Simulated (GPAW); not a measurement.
```json
{"subject": "Geometry or basis: what sets the conductance of a Cu chain with CO on top of one atom", "lattice_ang": [[9.0, 0.0, 0.0], [0.0, 9.0, 0.0], [0.0, 0.0, 29.9]], "atoms": [["Cu", 0.5, 0.5, 0.0385], ["Cu", 0.5, 0.5, 0.1154], ["Cu", 0.5, 0.5, 0.1923], ["Cu", 0.5, 0.5, 0.2692], ["Cu", 0.5, 0.5, 0.3462], ["Cu", 0.558, 0.5, 0.4258], ["Cu", 0.4674, 0.5, 0.5], ["C", 0.6743, 0.5, 0.5], ["O", 0.8062, 0.5, 0.5], ["Cu", 0.558, 0.5, 0.5742], ["Cu", 0.5, 0.5, 0.6538], ["Cu", 0.5, 0.5, 0.7308], ["Cu", 0.5, 0.5, 0.8077], ["Cu", 0.5, 0.5, 0.8846], ["Cu", 0.5, 0.5, 0.9615]], "method": "GPAW LCAO, PAW setups; Landauer transmission from Green's functions with principal layers (ASE), zero bias (and 2 further levels or steps)", "program": "GPAW 26.7.0", "settings_of_one_run": "DZP basis, PBE, grid spacing 0.18 Å, smearing width 0.1 eV, energies (-2, 2, 0.025) eV, broadening 0.0001 eV, 1×1×3 SCF mesh, 16 k-points along the leads, period 6.9 Å, temperature 300 K, bias (0.1, 0.2, 0.5, 1, 1.5, 2) V", "cost": "7 runs, 17 min in all on 1 thread of Arm Neoverse V1, shared host (the runs of this entry)", "notes": "This run has no spin polarisation, although Cu can carry a moment. The leads kept an estimated spacing and the cell its length, so the junction may be under some tension or compression. The geometry comes from the orbital basis, which tends to overbind, and kept the symmetry of the start, so a structure of lower symmetry may lie lower. The run had no spin polarisation, so a magnetic state, which chains and small molecules with open shells often have, wasn’t tested. The currents use the zero-bias T(E) throughout, which holds only while the bias is small against the distance to the nearest feature.", "results": {"conductance": "0.757 G₀", "transmission_at_the_fermi_level_mean_of_the_spins": "0.758"}}
```

[Logs are printed without paths, hosts, clocks, repeated set-up lines and the standing remarks that a program may print on its own settings, such as how far it seeks lower states.]

[Hosts, paths, dates, database ids (printed as entryN), source tags and the programs' standing remarks are cut or masked in the printed files.]
